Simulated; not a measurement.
## Al(100) + 1 ML H (hollow) / vacuum / Al(100): current against voltage

Does a monolayer on one electrode make the current depend on the sign of the bias? Case: Al(100) + 1 ML H (hollow) / vacuum / Al(100).

Main program and level: unnamed code; plane-wave DFT, PBE, PAW files; relaxation of a short slab with its outermost layers held, in the first sound run; inputs show where later runs differ.

## Step 1: Starting point

The cell holds 9 atoms: 8 Al and 1 H. Its edges and angles: a = 2.862 Å, b = 2.862 Å, c = 32.744 Å, α = 90.0°, β = 90.0°, γ = 90.0°. It derives from Al. Vacuum lies along c.

## Step 2: Relaxing the junction's middle

The distances at the junction aren't known in advance. A short slab of four layers a side finds them cheaply; its lowest layers are held, and so are the top ones, which fixes the distance between the electrodes.

Input file input.yaml:

```yaml
crystal:
  lattice:
    - [2.862347037, 0.0, 0.0]
    - [0.0, 2.862347037, 0.0]
    - [0.0, 0.0, 32.74391]
  atoms:
    - { symbol: Al, position: [0.5, 0.5, 0.1832401812] }
    - { symbol: Al, position: [0.0, 0.0, 0.2450527442] }
    - { symbol: Al, position: [0.5, 0.5, 0.3068653072] }
    - { symbol: Al, position: [0.0, 0.0, 0.3686778702] }
    - { symbol: H, position: [0.5, 0.5, 0.3870018883] }
    - { symbol: Al, position: [0.0, 0.0, 0.5397020392] }
    - { symbol: Al, position: [0.5, 0.5, 0.6015146023] }
    - { symbol: Al, position: [0.0, 0.0, 0.6633271653] }
    - { symbol: Al, position: [0.5, 0.5, 0.7251397283] }
kpoints:
  mp_grid: { grid: [9, 9, 1] }
hamiltonian:
  xc: pbe
scf:
  occupations: { method: fermi_dirac, width: 0.1 }
relax:
  f_tol: 0.03
  max_steps: 80
  constraints: [{ sites: [0, 1, 8, 7] }]
output:
  write_potential: true
  write_density: true
  volumetric_format: npy
```

On the command line:

```
dft run input.yaml --threads 8 --pin off --max-ram 14336MiB --backend cpu --events-out ev --progress --plain --runs-dir out
```

Numbers of over 12 decimals in the logs are rounded to 6 here.

The log of the run:

```text
Engine: dft, aarch64-unknown-linux-gnu
Pseudopotentials: kind: paw
Pseudopotential: Al, paw, valence charge 3, recommended cutoff 420 eV (normal), Al.paw
Pseudopotential: H, paw, valence charge 1, recommended cutoff 420 eV (normal), H.paw
Functional definition: PBE
  parameter kappa = 0.804
  parameter beta = 0.066725
  exchange = pbe_x(kappa = kappa, mu = beta*pi^2/3)
  correlation = pbe_c(beta = beta)
Crystal: 9 atoms, lattice volume = 268.272 Å³
Basis set: ecut = 420 eV, 5257 PW (Γ), exchange–correlation on 40×40×450 points (8 copies of the dense FFT grid, shifted against one another)
Bands: 22, of which v1, the nominal top of the filled ones, is band 13 counted from 1 (12 counted from 0)
Symmetry: 8 space group operations
Space group: P4mm (ITA 99), of the structure as read, at distance tolerance 6.4e-5 Å
k-points: 15 of 81
Non-local potential: Al, projectors of the file, l = 0: 2, l = 1: 2, l = 2: 1
Non-local potential: H, projectors of the file, l = 0: 2, l = 1: 1
PAW form: soft (Blöchl's): semilocal exchange-correlation on the pseudo side does not see the compensation charge
PAW one-centre angular grid: Al, 110 points (default); XC on 64 Gauss nodes
PAW one-centre angular grid: H, 110 points (default); XC on 64 Gauss nodes
Initial density: superposition of atomic densities (neutral atoms: chi_scale 0, normalization atom), corrected by the library's trained network
Initial wavefunctions: pseudopotential atomic-orbital guess
Functional: x = pbe(κ = 0.804, μ = 0.219515), c = pbe(β = 0.066725)
SCF iter   1: F=—  HF=-4313.538966 eV  |F-HF|=—  |Δ(HF+E_count)|=         —  Δρ=2.51e-3  dr2=5.77e-1  ethr=1.77e-3  ⟨swp⟩=9.3  Hψ=2315  notcnv=0
preconditioner: auto → LDOS  [metal: Δε(μ)=0.026 eV  Ē_g=6.739 eV  σ=0.100 eV  W_gap=0.06  n_scr=18 (ndim 8)  ℏωp=11.3 eV  f_vac=0.339  D(μ)=4.93/eV (n_scr^D=18)  β→1.0]
SCF iter   2: F=—  HF=-4313.520663 eV  |F-HF|=—  |Δ(HF+E_count)|=   1.83e-2  Δρ=1.16e-3  dr2=1.25e-2  ethr=1.77e-3  ⟨swp⟩=2.0  Hψ=501  notcnv=0  defer=8
SCF iter   3: F=—  HF=-4313.521214 eV  |F-HF|=—  |Δ(HF+E_count)|=   5.52e-4  Δρ=2.63e-4  dr2=2.08e-3  ethr=5.02e-5  ⟨swp⟩=2.3  Hψ=537  notcnv=0  defer=10
SCF iter   4: F=—  HF=-4313.521131 eV  |F-HF|=—  |Δ(HF+E_count)|=   8.31e-5  Δρ=6.58e-5  dr2=1.70e-4  ethr=8.33e-6  ⟨swp⟩=1.5  Hψ=367  notcnv=0  defer=10
iter 5 did not close the SCF: its close was put off for the readings that it lacked (scf_convergence_deferred on its scf_iter line)
SCF iter   5: F=-4313.521135 eV  HF=-4313.521138 eV  |F-HF|=2.97e-6  |Δ(HF+E_count)|=   6.52e-6  Δρ=1.06e-5  dr2=3.50e-6  ethr=6.80e-7  ⟨swp⟩=1.8  Hψ=411  notcnv=0  defer=10
SCF iter   6: F=-4313.521138 eV  HF=-4313.521138 eV  |F-HF|=6.30e-8  |Δ(HF+E_count)|=   5.01e-7  Δρ=3.22e-6  dr2=1.18e-7  ethr=1.40e-8  ⟨swp⟩=9.9  Hψ=2562  notcnv=0
SCF 1 converged in 6 iterations: F = -4313.521138 eV  dr2 = 1.18e-7
  greatest PAW one-centre occupation: 0.481 electrons in one spin orbital (limit 2), on the Al atom at site 0 (counted from 0), in its partial waves of l = 0
relax step   1: F+E_penalty+E_count = -4313.52113816 eV  Δ(F+E_penalty+E_count) = +0.000e0 eV  max|allowed force component| = 2.696e-1 eV/Å  Δτ_max = 0.0000 Å  (6 SCF iters, dr2 threshold 2.25e-5 eV, accepted)
Initial density: handed on by an earlier stage of this run
Initial wavefunctions: those handed on with the density
iter 1 solved again at ethr=2.76e-3 eV; its pass at ethr=3.10e-3 eV (dr2=6.90e-1 eV) is discarded
SCF iter   1: F=—  HF=-4313.573801 eV  |F-HF|=—  |Δ(HF+E_count)|=         —  Δρ=3.58e-3  dr2=6.56e-1  ethr=2.76e-3  ⟨swp⟩=1.1  Hψ=1524  notcnv=0  defer=9
preconditioner: auto → LDOS  [metal: Δε(μ)=0.030 eV  Ē_g=6.673 eV  σ=0.100 eV  W_gap=0.08  n_scr=18 (ndim 8)  ℏωp=11.3 eV  f_vac=0.328  D(μ)=4.74/eV (n_scr^D=18)  β→1.0]
SCF iter   2: F=—  HF=-4313.553042 eV  |F-HF|=—  |Δ(HF+E_count)|=   2.08e-2  Δρ=7.75e-4  dr2=4.84e-3  ethr=2.62e-3  ⟨swp⟩=1.1  Hψ=323  notcnv=0  defer=9
SCF iter   3: F=—  HF=-4313.552681 eV  |F-HF|=—  |Δ(HF+E_count)|=   3.61e-4  Δρ=2.38e-4  dr2=1.02e-3  ethr=1.93e-5  ⟨swp⟩=2.1  Hψ=592  notcnv=0  defer=9
SCF iter   4: F=—  HF=-4313.553080 eV  |F-HF|=—  |Δ(HF+E_count)|=   3.99e-4  Δρ=5.74e-5  dr2=3.46e-5  ethr=4.10e-6  ⟨swp⟩=1.6  Hψ=365  notcnv=0  defer=9
SCF iter   5: F=-4313.553089 eV  HF=-4313.553090 eV  |F-HF|=1.19e-6  |Δ(HF+E_count)|=   1.05e-5  Δρ=1.24e-5  dr2=1.70e-6  ethr=1.82e-8  ⟨swp⟩=12.5  Hψ=2847  notcnv=0
SCF 2 converged in 5 iterations: F = -4313.553089 eV  dr2 = 1.70e-6
  Residual-converged pass: ⟨swp⟩=1.1  Hψ=392  notcnv=0  max |occ|·‖R‖ = 7.0e-9 eV (tolerance 1.0e-8 eV)  dr2=1.70e-6  dr2_onsite=8.41e-9  max |Δocc| = 5.3e-11
  greatest PAW one-centre occupation: 0.483 electrons in one spin orbital (limit 2), on the Al atom at site 0 (counted from 0), in its partial waves of l = 0
relax step   2: F+E_penalty+E_count = -4313.55308902 eV  Δ(F+E_penalty+E_count) = -3.195e-2 eV  max|allowed force component| = 1.250e-1 eV/Å  Δτ_max = 0.1931 Å  (5 SCF iters, dr2 threshold 4.54e-6 eV, accepted)
iter 1 solved again at ethr=9.27e-4 eV; its pass at ethr=3.10e-3 eV (dr2=2.32e-1 eV) is discarded
SCF iter   1: F=—  HF=-4313.577573 eV  |F-HF|=—  |Δ(HF+E_count)|=         —  Δρ=1.80e-3  dr2=2.28e-1  ethr=9.27e-4  ⟨swp⟩=1.1  Hψ=1522  notcnv=0  defer=11
preconditioner: auto → LDOS  [metal: Δε(μ)=0.042 eV  Ē_g=6.649 eV  σ=0.100 eV  W_gap=0.10  n_scr=18 (ndim 8)  ℏωp=11.3 eV  f_vac=0.320  D(μ)=4.33/eV (n_scr^D=16)  β→1.0]
SCF iter   2: F=—  HF=-4313.567870 eV  |F-HF|=—  |Δ(HF+E_count)|=   9.70e-3  Δρ=4.44e-4  dr2=3.79e-3  ethr=9.12e-4  ⟨swp⟩=1.3  Hψ=329  notcnv=0  defer=11
SCF iter   3: F=—  HF=-4313.567332 eV  |F-HF|=—  |Δ(HF+E_count)|=   5.38e-4  Δρ=1.33e-4  dr2=3.59e-4  ethr=1.52e-5  ⟨swp⟩=2.1  Hψ=492  notcnv=0  defer=11
SCF iter   4: F=—  HF=-4313.567807 eV  |F-HF|=—  |Δ(HF+E_count)|=   4.75e-4  Δρ=3.01e-5  dr2=3.12e-5  ethr=1.44e-6  ⟨swp⟩=1.7  Hψ=373  notcnv=0  defer=11
SCF iter   5: F=-4313.567809 eV  HF=-4313.567810 eV  |F-HF|=5.96e-7  |Δ(HF+E_count)|=   2.62e-6  Δρ=8.49e-6  dr2=9.24e-7  ethr=3.90e-9  ⟨swp⟩=10.1  Hψ=2637  notcnv=0
SCF 3 converged in 5 iterations: F = -4313.567809 eV  dr2 = 9.24e-7
  greatest PAW one-centre occupation: 0.482 electrons in one spin orbital (limit 2), on the Al atom at site 0 (counted from 0), in its partial waves of l = 0
relax step   3: F+E_penalty+E_count = -4313.56780941 eV  Δ(F+E_penalty+E_count) = -1.472e-2 eV  max|allowed force component| = 2.432e-2 eV/Å  Δτ_max = 0.1160 Å  (5 SCF iters, dr2 threshold 9.76e-7 eV, accepted)
[...]
relax step   4: F+E_penalty+E_count = -4313.56781011 eV  Δ(F+E_penalty+E_count) = -7.028e-7 eV  max|allowed force component| = 2.431e-2 eV/Å  Δτ_max = 0.0000 Å  (3 SCF iters, accepted)
SCF iter   1: F=—  HF=-4313.570017 eV  |F-HF|=—  |Δ(HF+E_count)|=         —  Δρ=8.59e-4  dr2=5.07e-2  ethr=2.49e-3  ⟨swp⟩=2.5  Hψ=806  notcnv=0  defer=13
preconditioner: auto → LDOS  [metal: Δε(μ)=0.084 eV  Ē_g=6.641 eV  σ=0.100 eV  W_gap=0.20  n_scr=18 (ndim 8)  ℏωp=11.3 eV  f_vac=0.315  D(μ)=4.14/eV (n_scr^D=16)  β→1.0]
SCF iter   2: F=—  HF=-4313.568214 eV  |F-HF|=—  |Δ(HF+E_count)|=   1.80e-3  Δρ=2.46e-4  dr2=1.19e-3  ethr=2.03e-4  ⟨swp⟩=1.3  Hψ=455  notcnv=0  defer=12
SCF iter   3: F=—  HF=-4313.568000 eV  |F-HF|=—  |Δ(HF+E_count)|=   2.14e-4  Δρ=7.41e-5  dr2=8.27e-5  ethr=4.76e-6  ⟨swp⟩=2.0  Hψ=500  notcnv=0  defer=12
SCF iter   4: F=—  HF=-4313.568462 eV  |F-HF|=—  |Δ(HF+E_count)|=   4.62e-4  Δρ=1.46e-5  dr2=2.61e-6  ethr=3.31e-7  ⟨swp⟩=1.5  Hψ=375  notcnv=0  defer=12
SCF iter   5: F=-4313.568462 eV  HF=-4313.568462 eV  |F-HF|=2.90e-8  |Δ(HF+E_count)|=   5.97e-7  Δρ=3.37e-6  dr2=6.13e-8  ethr=4.00e-10  ⟨swp⟩=11.2  Hψ=2370  notcnv=0
SCF 5 converged in 5 iterations: F = -4313.568462 eV  dr2 = 6.13e-8
relax step   5: F+E_penalty+E_count = -4313.56846242 eV  Δ(F+E_penalty+E_count) = -6.523e-4 eV  max|allowed force component| = 1.524e-2 eV/Å  Δτ_max = 0.0608 Å  (5 SCF iters, accepted)
NSCF: frozen V_eff on 15 k-points
the search or the solves at the SCF's close seem to have found levels that the self-consistency loop had missed (the run counts 1). By its estimate they hold under 1e-12 electrons; where the run keeps them, the occupations were computed again with them
WARN: The input density's exchange-correlation potential varies sharply where the density is thin. Do not read a vacuum level from v_tot or v_xc, or from such a field of the output density. On a cell that repeats whose density bears no net charge and no dipole along the vacuum's axis use v_es (v_loc + v_h of the components); under efield.dipole_correction with no amplitude use v_es + v_field, which holds any external [...]
SCF converged after 5 iterations
Free energy (F): -4313.568462 eV
Harris-Foulkes:  -4313.568462 eV  (|F-HF|=2.90e-8)
Internal energy: -4313.433431 eV  (E = F + TS)
E sigma→0 (E₀):  -4313.500947 eV
Entropy (-TS):   -0.135031 eV (-15.003 meV/atom)
Fermi energy:    1.929783 eV
--- Per-component energies (eV) ---
  E_band       = -56.405133
  E_kinetic    = 183.668241
  E_local      = -4869.417256  (includes V_loc(G=0)·N_el)
  E_nonlocal   = 84.708060
  E_hartree    = 2404.304550
  E_xc         = -320.437452
  E_vxc        = -234.684649  (∫ρ·V_xc dr)
  E_paw        = -3738.452246  (= ΣΔE_a)
  E_vpaw       = -29.285269  (= ΣTr[D̂ρ^β])
  E_aug_tail   = -0.001026  (compensation charges beyond the density's cutoff)
  E_ewald      = 1942.193699
  E_smearing   = -0.135031  (= −TS)
  E_closure    = 0.000000  (closes the sum)
  Σ components = -4313.568462   (vs F -4313.568462, Δ=0.00e0)
--- Forces (eV/Å), atoms counted from 1 ---
  atom   1  Al    -0.00000000     0.00000000    -0.06040212
  atom   2  Al     0.00000000    -0.00000000     0.07801188
  atom   3  Al     0.00000000     0.00000000     0.00118867
  atom   4  Al     0.00000000     0.00000000     0.00460859
  atom   5  H     -0.00000000    -0.00000000    -0.00518516
  atom   6  Al     0.00000000    -0.00000000     0.01524441
  atom   7  Al     0.00000000     0.00000000     0.01283767
  atom   8  Al    -0.00000000     0.00000000    -0.29200164
  atom   9  Al     0.00000000    -0.00000000     0.24567569
  max |Σ_I F_I| component: 2.20e-5 eV/Å
--- Band table (eV; the first three rows and the last of 15) ---
  k-point 0: bands = [... 9 lower, -0.2058, 2.8061, 3.2873, 5.1019, 5.7674, 6.1854, 7.2837, 7.3386, ... 5 higher]
  k-point 1: bands = [... 9 lower, 0.0011, 3.0117, 3.4837, 4.6921, 5.0461, 5.2498, 5.7274, 5.9582, ... 5 higher]
  k-point 2: bands = [... 9 lower, 0.6168, 1.6739, 2.0264, 2.6564, 3.1159, 3.6687, 4.1334, 4.4436, ... 5 higher]
  k-point 14: bands = [... 9 lower, 0.9906, 1.1433, 1.5494, 1.6120, 2.0803, 2.2565, 2.4896, 2.5399, ... 5 higher]
--- Relaxed structure (5 steps of the walk, 5 accepted, 0 SCFs on fresh bases) ---
  F+E_penalty+E_count = -4313.56846242 eV   max|allowed force component| = 1.524e-2 eV/Å
  atoms:
    - { symbol: Al, position: [0.5, 0.5, 0.183240] }
    - { symbol: Al, position: [0.0, 0.0, 0.245053] }
    - { symbol: Al, position: [0.5, 0.5, 0.306423] }
    - { symbol: Al, position: [1.668314847530246e-18, 0.0, 0.369428] }
    - { symbol: H, position: [0.5, 0.5, 0.392185] }
    - { symbol: Al, position: [-1.8268906776850088e-17, 0.0, 0.531482] }
    - { symbol: Al, position: [0.5, 0.5, 0.595915] }
    - { symbol: Al, position: [0.0, 0.0, 0.663327] }
    - { symbol: Al, position: [0.5, 0.5, 0.725140] }
```

Wall time 6.8 s (8 threads of Arm Neoverse V1, shared host); peak memory 0.62 GiB.

Step by step:

| step | energy less that of the first step (eV) | largest force component (eV/Å) |
| --- | --- | --- |
| 1 | 0.0000 | 0.2696 |
| 2 | -0.0320 | 0.1250 |
| 3 | -0.0467 | 0.0243 |
| 4 | -0.0467 | 0.0243 |
| 5 | -0.0473 | 0.0152 |

Forces are held to the 8 operations that the run works with; a distortion that breaks them can't arise in this run.

The atoms that moved most (Å):

| atom | dx | dy | dz | length |
| --- | --- | --- | --- | --- |
| Al6 | 0.000 | 0.000 | -0.269 | 0.269 |
| Al7 | 0.000 | 0.000 | -0.183 | 0.183 |
| H5 | 0.000 | 0.000 | 0.170 | 0.170 |
| Al4 | 0.000 | 0.000 | 0.025 | 0.025 |
| Al3 | 0.000 | 0.000 | -0.014 | 0.014 |

The relaxed structure:

```cif
data_structure
_symmetry_space_group_name_H-M 'P 1'
_symmetry_Int_Tables_number 1
_cell_length_a 2.8623
_cell_length_b 2.8623
_cell_length_c 32.7439
_cell_angle_alpha 90.000
_cell_angle_beta 90.000
_cell_angle_gamma 90.000
_cell_volume 268.27
loop_
_atom_site_label
_atom_site_type_symbol
_atom_site_fract_x
_atom_site_fract_y
_atom_site_fract_z
_atom_site_occupancy
Al1 Al 0.50000 0.50000 0.18324 1
Al2 Al 0.00000 0.00000 0.24505 1
Al3 Al 0.50000 0.50000 0.30642 1
Al4 Al 0.00000 0.00000 0.36943 1
H5 H 0.50000 0.50000 0.39219 1
Al6 Al 0.00000 0.00000 0.53148 1
Al7 Al 0.50000 0.50000 0.59591 1
Al8 Al 0.00000 0.00000 0.66333 1
Al9 Al 0.50000 0.50000 0.72514 1
```

Numbers from this step:

- free energy: -4313.5685 eV
- energy at zero smearing: -4313.5009 eV
- Fermi energy: 1.930 eV

The largest force component on a free atom ends at 0.015 eV/Å, under the tolerance of 0.03, after 5 steps.

[end of part 1 of 2]

[Logs are printed without paths, hosts, clocks, repeated set-up lines and the standing remarks that a program may print on its own settings, such as how far it seeks lower states.]

[Hosts, paths, dates, database ids (printed as entryN), source tags and the programs' standing remarks are cut or masked in the printed files.]
